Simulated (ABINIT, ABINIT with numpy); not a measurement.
# YP (invented, zincblende type): electron–phonon self-energy of the band edges in ABINIT, part 2 of 2

Aim: the zero-point and thermal shift of the gap of YP (invented, zincblende type) in non-adiabatic Allen–Heine–Cardona theory. The cell was relaxed beforehand at this level; its volume lies 27.6 % under that of the starting entry.

ABINIT 10.8.3; DFT PBEsol, scalar-relativistic, plane waves, PseudoDojo norm-conserving pseudopotentials.

So far. Step 5 (Phonons and first-order potentials): The ε∞ is isotropic, 7.17. Step 8 (The electron–phonon self-energy, k-mesh 8×8×8, fine …): On the mass shell the zero-point shift moves by +42 meV from the mesh before. The relaxed cell has a = 6.222 Å (conventional setting).

### Step 9. The electron–phonon self-energy, k-mesh 16×16×16, fine mesh 16×16×16

A denser mesh for the sum, with the potentials interpolated from the coarse one.

Contents of eph_q16.abi:

```
# electron-phonon self-energy
optdriver 7
eph_task 4
getddb_filepath "merged_DDB"
getdvdb_filepath "merged_DVDB"
getwfk_filepath "nscf16_18o_WFK"
getpot_filepath "gso_POT"
ddb_ngqpt 4 4 4
eph_ngqpt_fine 16 16 16
eph_stern 1
eph_intmeth 1
zcut 0.01 eV
tmesh 0.0 100.0 9
gw_qprange 0
symsigma 1
eph_frohl_ntheta 12
nfreqsp 241
freqspmax 2.4 eV
prtphdos 0
mixprec 1
boxcutmin 1.1
tolwfr 1.0d-14

# basis, mesh and filling
ecut 36.0
ngkpt 16 16 16
nshiftk 1
shiftk 0.0 0.0 0.0
istwfk *1
occopt 1
nband 18
nstep 100
diemac 9.0
prtebands 0
prtgsr 0

# cell and atoms
acell 8.314212422 8.314212422 8.314212422
rprim 
    -0.7071067812 0.0 0.7071067812
    0.0 0.7071067812 0.7071067812
    -0.7071067812 0.7071067812 0.0
ntypat 2
znucl 39 15
natom 2
typat 1 2
xred 
    0.0 0.0 0.0
    0.25 0.25 0.25
pp_dirpath "./pseudo"
pseudos "Y.upf, P.upf"
```

Started as:

```
OMP_NUM_THREADS=1 mpirun -n 4 abinit eph_q16.abi > eph_q16.log
```

Numbers of over 12 decimals in the logs are rounded to 6 here.

The program printed:

```text
- input  file    -> eph_q16.abi
- output file    -> eph_q16.abo
- root for input  files -> eph_q16i
- root for output files -> eph_q16o

 Symmetries : space group F-4 3 m (#216); Bravais cF (face-center cubic)
================================================================================
 Values of the parameters that define the memory need of the present run
     intxc =       0    ionmov =       0      iscf =       7    lmnmax =       6
     lnmax =       6     mgfft =      27  mpssoang =       3    mqgrid =    3001
[...]
tolwfr      1.00000000E-14
            tmesh      0.00000000E+00  1.00000000E+02  9.00000000E+00
            typat      1  2
           xangst      0.0000000000E+00  0.0000000000E+00  0.0000000000E+00
[...]
xcart      0.0000000000E+00  0.0000000000E+00  0.0000000000E+00
                      -2.9395179920E+00  2.9395179920E+00  2.9395179920E+00
             xred      0.0000000000E+00  0.0000000000E+00  0.0000000000E+00
                       2.5000000000E-01  2.5000000000E-01  2.5000000000E-01
             zcut      3.67493222E-04 Hartree
            znucl       39.00000   15.00000

================================================================================
```

It took 86 s on 4 MPI ranks of Arm Neoverse V1, shared host; peak memory 0.18 GiB.

Bands 1 to 8 are filled; E_QP and Z are left blank where the level sits near a pole and the linearised equation fails. Self energy, by row:

```csv
T (K),k1,k2,k3,band,E_KS (eV),E_QP (eV),E_QP - E_KS (eV),Re Sigma(E_KS) (eV),Im Sigma(E_KS) (eV),Z,Fan-Migdal (eV),Debye-Waller (eV)
0,0.5,0.5,0,7,3.657,3.698,0.041,0.054,-0.004,0.75,-0.228,0.283
0,0.5,0.5,0,8,3.657,3.698,0.041,0.054,-0.004,0.75,-0.228,0.283
0,0.5,0.5,0,9,5.173,5.137,-0.036,-0.054,-0.006,0.668,-0.182,0.129
300,0.5,0.5,0,7,3.657,3.783,0.126,0.223,-0.065,0.564,-5.196,5.419
300,0.5,0.5,0,8,3.657,3.783,0.126,0.223,-0.065,0.564,-5.196,5.419
300,0.5,0.5,0,9,5.173,-,-,-0.157,-0.081,-,-3.212,3.055
600,0.5,0.5,0,7,3.657,-,-,0.422,-0.141,-,-10.37,10.79
600,0.5,0.5,0,8,3.657,-,-,0.422,-0.141,-,-10.37,10.79
600,0.5,0.5,0,9,5.173,-,-,-0.278,-0.174,-,-6.375,6.097
```

Non-adiabatic Allen-Heine-Cardona theory, fixed cell. Shift of the fundamental gap, on the mass shell against temperature:

```csv
temperature (K),"shift of the fundamental gap, on the mass shell (meV)"
0,-108
100,-181
200,-277
300,-380
400,-486
500,-592
600,-700
700,-807
800,-915
```

On the mass shell the zero-point shift moves by +4 meV from the mesh before.

### Step 10. Self-energy, k-mesh 24×24×24, fine mesh 24×24×24

A denser mesh for the sum, with the potentials interpolated from the coarse one.

eph_q24.abi, as its differences from eph_q16.abi of step 9:

```diff
@@ -5,6 +5,6 @@
 getdvdb_filepath "merged_DVDB"
-getwfk_filepath "nscf16_18o_WFK"
+getwfk_filepath "nscf24_18o_WFK"
 getpot_filepath "gso_POT"
 ddb_ngqpt 4 4 4
-eph_ngqpt_fine 16 16 16
+eph_ngqpt_fine 24 24 24
 eph_stern 1
@@ -25,3 +25,3 @@
 ecut 36.0
-ngkpt 16 16 16
+ngkpt 24 24 24
 nshiftk 1
```

Started as:

```
OMP_NUM_THREADS=1 mpirun -n 4 abinit eph_q24.abi > eph_q24.log
```

The program printed:

```text
- input  file    -> eph_q24.abi
- output file    -> eph_q24.abo
- root for input  files -> eph_q24i
- root for output files -> eph_q24o

 Symmetries : space group F-4 3 m (#216); Bravais cF (face-center cubic)
================================================================================
 Values of the parameters that define the memory need of the present run
     intxc =       0    ionmov =       0      iscf =       7    lmnmax =       6
     lnmax =       6     mgfft =      27  mpssoang =       3    mqgrid =    3001
[...]
tolwfr      1.00000000E-14
            tmesh      0.00000000E+00  1.00000000E+02  9.00000000E+00
            typat      1  2
           xangst      0.0000000000E+00  0.0000000000E+00  0.0000000000E+00
[...]
xcart      0.0000000000E+00  0.0000000000E+00  0.0000000000E+00
                      -2.9395179920E+00  2.9395179920E+00  2.9395179920E+00
             xred      0.0000000000E+00  0.0000000000E+00  0.0000000000E+00
                       2.5000000000E-01  2.5000000000E-01  2.5000000000E-01
             zcut      3.67493222E-04 Hartree
            znucl       39.00000   15.00000

================================================================================
```

Elapsed: 4.2 min, on 4 MPI ranks; peak memory 0.35 GiB; 17 min of CPU time.

Bands 1 to 8 are filled; E_QP and Z are left blank where the level sits near a pole and the linearised equation fails. Self energy, by row:

```csv
T (K),k1,k2,k3,band,E_KS (eV),E_QP (eV),E_QP - E_KS (eV),Re Sigma(E_KS) (eV),Im Sigma(E_KS) (eV),Z,Fan-Migdal (eV),Debye-Waller (eV)
0,0.5,0.5,0,7,3.657,3.695,0.038,0.054,-0.005,0.7,-0.22,0.275
0,0.5,0.5,0,8,3.657,3.695,0.038,0.054,-0.005,0.7,-0.22,0.275
0,0.5,0.5,0,9,5.173,5.138,-0.035,-0.054,-0.007,0.638,-0.178,0.124
300,0.5,0.5,0,7,3.657,-,-,0.219,-0.056,-,-3.125,3.344
300,0.5,0.5,0,8,3.657,-,-,0.219,-0.056,-,-3.125,3.344
300,0.5,0.5,0,9,5.173,-,-,-0.171,-0.092,-,-2.031,1.86
600,0.5,0.5,0,7,3.657,-,-,0.411,-0.123,-,-6.235,6.646
600,0.5,0.5,0,8,3.657,-,-,0.411,-0.123,-,-6.235,6.646
600,0.5,0.5,0,9,5.173,-,-,-0.304,-0.194,-,-4.012,3.708
```

Non-adiabatic Allen-Heine-Cardona theory, fixed cell. The shift of the fundamental gap, on the mass shell by temperature:

```csv
temperature (K),"shift of the fundamental gap, on the mass shell (meV)"
0,-108
100,-185
200,-285
300,-390
400,-498
500,-606
600,-715
700,-825
800,-934
```

On the mass shell the zero-point shift moves by +0 meV from the mesh before.

### Step 11. Bands for the sum, k-mesh 32×32×32

Against step 6, at the same geometry, the k-mesh changes.

Contents of nscf32_18.abi:

```
# bands on the mesh of the sum
iscf -2
getden_filepath "gso_DEN"
tolwfr 1.0d-16
nbdbuf 4
prtwf 1

# basis, mesh and filling
ecut 36.0
ngkpt 32 32 32
nshiftk 1
shiftk 0.0 0.0 0.0
istwfk *1
occopt 1
nband 22
nstep 100
diemac 9.0
prtebands 0
prtgsr 0

# cell and atoms
acell 8.314212422 8.314212422 8.314212422
rprim 
    -0.7071067812 0.0 0.7071067812
    0.0 0.7071067812 0.7071067812
    -0.7071067812 0.7071067812 0.0
ntypat 2
znucl 39 15
natom 2
typat 1 2
xred 
    0.0 0.0 0.0
    0.25 0.25 0.25
pp_dirpath "./pseudo"
pseudos "Y.upf, P.upf"
```

The mesh is denser.

Started as:

```
OMP_NUM_THREADS=1 mpirun -n 4 abinit nscf32_18.abi > nscf32_18.log
```

The program printed:

```text
- input  file    -> nscf32_18.abi
- output file    -> nscf32_18.abo
- root for input  files -> nscf32_18i
- root for output files -> nscf32_18o

 Symmetries : space group F-4 3 m (#216); Bravais cF (face-center cubic)
================================================================================
 Values of the parameters that define the memory need of the present run
     intxc =       0    ionmov =       0      iscf =      -2    lmnmax =       6
     lnmax =       6     mgfft =      48  mpssoang =       3    mqgrid =    3001
[...]
[...]
                       outvars : Printing only first  50 k-points.
           xangst      0.0000000000E+00  0.0000000000E+00  0.0000000000E+00
[...]
xcart      0.0000000000E+00  0.0000000000E+00  0.0000000000E+00
                      -2.9395179920E+00  2.9395179920E+00  2.9395179920E+00
             xred      0.0000000000E+00  0.0000000000E+00  0.0000000000E+00
                       2.5000000000E-01  2.5000000000E-01  2.5000000000E-01
            znucl       39.00000   15.00000

================================================================================
```

The job ended after 9.5 min (4 MPI ranks; peak memory 0.4 GiB).

### Step 12. The electron–phonon self-energy, k-mesh 32×32×32, fine mesh 32×32×32

A denser mesh for the sum, with the potentials interpolated from the coarse one.

eph_q32.abi, as its differences from eph_q24.abi of step 10:

```diff
@@ -5,6 +5,6 @@
 getdvdb_filepath "merged_DVDB"
-getwfk_filepath "nscf24_18o_WFK"
+getwfk_filepath "nscf32_18o_WFK"
 getpot_filepath "gso_POT"
 ddb_ngqpt 4 4 4
-eph_ngqpt_fine 24 24 24
+eph_ngqpt_fine 32 32 32
 eph_stern 1
@@ -25,3 +25,3 @@
 ecut 36.0
-ngkpt 24 24 24
+ngkpt 32 32 32
 nshiftk 1
```

Started as:

```
OMP_NUM_THREADS=1 mpirun -n 4 abinit eph_q32.abi > eph_q32.log
```

The program printed:

```text
- input  file    -> eph_q32.abi
- output file    -> eph_q32.abo
- root for input  files -> eph_q32i
- root for output files -> eph_q32o

 Symmetries : space group F-4 3 m (#216); Bravais cF (face-center cubic)
================================================================================
 Values of the parameters that define the memory need of the present run
     intxc =       0    ionmov =       0      iscf =       7    lmnmax =       6
     lnmax =       6     mgfft =      27  mpssoang =       3    mqgrid =    3001
[...]
tolwfr      1.00000000E-14
            tmesh      0.00000000E+00  1.00000000E+02  9.00000000E+00
            typat      1  2
           xangst      0.0000000000E+00  0.0000000000E+00  0.0000000000E+00
[...]
xcart      0.0000000000E+00  0.0000000000E+00  0.0000000000E+00
                      -2.9395179920E+00  2.9395179920E+00  2.9395179920E+00
             xred      0.0000000000E+00  0.0000000000E+00  0.0000000000E+00
                       2.5000000000E-01  2.5000000000E-01  2.5000000000E-01
             zcut      3.67493222E-04 Hartree
            znucl       39.00000   15.00000

================================================================================
```

Elapsed: 9.4 min, on 4 MPI ranks; peak memory 0.65 GiB.

Bands 1 to 8 are filled; E_QP and Z are left blank where the level sits near a pole and the linearised equation fails. Self energy, by row:

```csv
T (K),k1,k2,k3,band,E_KS (eV),E_QP (eV),E_QP - E_KS (eV),Re Sigma(E_KS) (eV),Im Sigma(E_KS) (eV),Z,Fan-Migdal (eV),Debye-Waller (eV)
0,0.5,0.5,0,7,3.657,3.694,0.037,0.055,-0.006,0.683,-0.221,0.276
0,0.5,0.5,0,8,3.657,3.694,0.037,0.055,-0.006,0.683,-0.221,0.276
0,0.5,0.5,0,9,5.173,5.138,-0.035,-0.055,-0.008,0.632,-0.179,0.124
300,0.5,0.5,0,7,3.657,-,-,0.229,-0.074,-,-3.199,3.428
300,0.5,0.5,0,8,3.657,-,-,0.229,-0.074,-,-3.199,3.428
300,0.5,0.5,0,9,5.173,-,-,-0.173,-0.121,-,-2.081,1.908
600,0.5,0.5,0,7,3.657,-,-,0.429,-0.16,-,-6.384,6.813
600,0.5,0.5,0,8,3.657,-,-,0.429,-0.16,-,-6.384,6.813
600,0.5,0.5,0,9,5.173,-,-,-0.309,-0.253,-,-4.112,3.804
```

Non-adiabatic Allen-Heine-Cardona theory, fixed cell. Shift of the fundamental gap, on the mass shell against temperature:

```csv
temperature (K),"shift of the fundamental gap, on the mass shell (meV)"
0,-110
100,-189
200,-292
300,-402
400,-513
500,-625
600,-738
700,-851
800,-964
```

On the mass shell the zero-point shift moves by -2 meV from the mesh before.

### Step 13. Self-energy on 32×32×32, no Fröhlich term, k-mesh 32×32×32, fine mesh 32×32×32

eph_q32-nofrohl.abi, as its differences from eph_q32.abi of step 12:

```diff
@@ -15,3 +15,3 @@
 symsigma 1
-eph_frohl_ntheta 12
+eph_frohl_ntheta 0
 nfreqsp 241
```

Started as:

```
OMP_NUM_THREADS=1 mpirun -n 4 abinit eph_q32-nofrohl.abi > eph_q32-nofrohl.log
```

The program printed:

```text
- input  file    -> eph_q32-nofrohl.abi
- output file    -> eph_q32-nofrohl.abo
- root for input  files -> eph_q32-nofrohli
- root for output files -> eph_q32-nofrohlo

 Symmetries : space group F-4 3 m (#216); Bravais cF (face-center cubic)
================================================================================
 Values of the parameters that define the memory need of the present run
     intxc =       0    ionmov =       0      iscf =       7    lmnmax =       6
     lnmax =       6     mgfft =      27  mpssoang =       3    mqgrid =    3001
[...]
tolwfr      1.00000000E-14
            tmesh      0.00000000E+00  1.00000000E+02  9.00000000E+00
            typat      1  2
           xangst      0.0000000000E+00  0.0000000000E+00  0.0000000000E+00
[...]
xcart      0.0000000000E+00  0.0000000000E+00  0.0000000000E+00
                      -2.9395179920E+00  2.9395179920E+00  2.9395179920E+00
             xred      0.0000000000E+00  0.0000000000E+00  0.0000000000E+00
                       2.5000000000E-01  2.5000000000E-01  2.5000000000E-01
             zcut      3.67493222E-04 Hartree
            znucl       39.00000   15.00000

================================================================================
```

Elapsed: 9.4 min, on 4 MPI ranks; peak memory 0.65 GiB; 38 min of CPU time.

This step gave:

| Item | Value |
| --- | --- |
| zero-point shift, linearised | -63 meV |
| zero-point shift on the mass shell | -96 meV |
| valence shift | 48 meV, on the mass shell, 0 K |
| conduction shift | -48 meV, on the mass shell, 0 K |
| gap shift at 300 K | -389 meV |

Bands 1 to 8 are filled; E_QP and Z are left blank where the level sits near a pole and the linearised equation fails. Self energy, by row:

```csv
T (K),k1,k2,k3,band,E_KS (eV),E_QP (eV),E_QP - E_KS (eV),Re Sigma(E_KS) (eV),Im Sigma(E_KS) (eV),Z,Fan-Migdal (eV),Debye-Waller (eV)
0,0.5,0.5,0,7,3.657,3.69,0.033,0.048,-0.006,0.683,-0.228,0.276
0,0.5,0.5,0,8,3.657,3.69,0.033,0.048,-0.006,0.683,-0.228,0.276
0,0.5,0.5,0,9,5.173,5.142,-0.03,-0.048,-0.008,0.632,-0.173,0.124
300,0.5,0.5,0,7,3.657,-,-,0.222,-0.074,-,-3.206,3.428
300,0.5,0.5,0,8,3.657,-,-,0.222,-0.074,-,-3.206,3.428
300,0.5,0.5,0,9,5.173,-,-,-0.167,-0.121,-,-2.075,1.908
600,0.5,0.5,0,7,3.657,-,-,0.423,-0.16,-,-6.39,6.813
600,0.5,0.5,0,8,3.657,-,-,0.423,-0.16,-,-6.39,6.813
600,0.5,0.5,0,9,5.173,-,-,-0.302,-0.253,-,-4.106,3.804
```

Non-adiabatic Allen-Heine-Cardona theory, fixed cell. The shift of the fundamental gap, on the mass shell by temperature:

```csv
temperature (K),"shift of the fundamental gap, on the mass shell (meV)"
0,-96
100,-176
200,-280
300,-389
400,-499
500,-612
600,-725
700,-838
800,-951
```

This run: without the analytic Froehlich term at the zone centre.

Side by side:

```csv
quantity,this run,reference run on the same mesh,difference
zero-point shift on the mass shell (meV),-96,-110,14
"valence shift (meV, on the mass shell, 0 K)",48,55,-7
"conduction shift (meV, on the mass shell, 0 K)",-48,-55,7
gap shift at 300 K (meV),-389,-402,13
```

The two runs differ clearly in the zero-point shift on the mass shell: -96 meV against -110 meV.

### Step 14. Convergence with the mesh

This step: DFT PBEsol, scalar-relativistic, plane waves, PseudoDojo norm-conserving pseudopotentials (ABINIT with numpy post-processing).

Hardware: a CPU of Arm Neoverse V1, shared host.

Fundamental gap on each mesh; potentials interpolated from the coarse mesh. Series, by row:

```csv
mesh of the sum,Kohn-Sham gap (eV),"zero-point shift, linearised quasiparticle equation (meV)",zero-point shift on the mass shell (meV),the same without the Froehlich term at the zone centre (meV),shift at 300 K on the mass shell (meV),CPU time with the phonons (s)
4x4x4,1.516,-127,-154,-49,-229,3060
8x8x8,1.516,-90,-112,-59,-235,3170
16x16x16,1.516,-77,-108,-81,-380,3749
24x24x24,1.516,-73,-108,-92,-390,5083
32x32x32,1.516,-72,-110,-96,-402,7546
```

### Step 15. What came out

- Kohn–Sham gap: 1.52 eV
- zero-point shift of the gap, 4×4×4 wavevectors: -154 meV on the mass shell, -127 meV linearised
- zero-point shift of the gap, 8×8×8 wavevectors: -112 meV on the mass shell, -90 meV linearised
- zero-point shift of the gap, 16×16×16 wavevectors: -108 meV on the mass shell, -77 meV linearised
- zero-point shift of the gap, 24×24×24 wavevectors: -108 meV on the mass shell, -73 meV linearised
- zero-point shift of the gap, 32×32×32 wavevectors: -110 meV on the mass shell, -72 meV linearised
- shift at 300 K, densest mesh: -402 meV

In words: Zero-point motion shifts the gap of YP (invented, zincblende type) by -110 meV on the densest mesh, 7 % of the Kohn–Sham gap, and heating to 300 K adds -292 meV. The cell is of space group F-43m. On the densest mesh the valence top moves by +55 meV and the conduction bottom by -55 meV at 0 K. The last refinement of the mesh changed the shift by -2 meV, which is small against the shift. A quasiparticle weight far from one shows that the linearised equation is unreliable here; the on-shell value is the steadier one. The Fröhlich pole makes the plain sum converge as a + b/N at large N. The last two meshes, N = 24 and 32, extrapolate to a = -108 meV, against -110 meV with the analytic term on the densest mesh; coarser meshes do not yet follow the law. Without the analytic Fröhlich term at the zone centre the densest mesh gives -96 meV against -110 meV with it. The difference is the size of the analytic term on this mesh. Thermal expansion and anharmonic terms are left out, and cutoffs and meshes are modest. On the mass shell means the self-energy taken at the Kohn–Sham level; linearised means that value times the weight Z. Spin–orbit coupling is left out, which can shift and split bands of the heavier elements. The structure was built on a prototype and is not known to exist; its stability against other structures was not tested.

[Launcher and loader lines and one remark on files are left out of these logs.]

[Logs are printed without paths, hosts, clocks, repeated set-up lines and the standing remarks that a program may print on its own settings, such as how far it seeks lower states.]

[Hosts, paths, dates, database ids (printed as entryN), source tags and the programs' standing remarks are cut or masked in the printed files.]
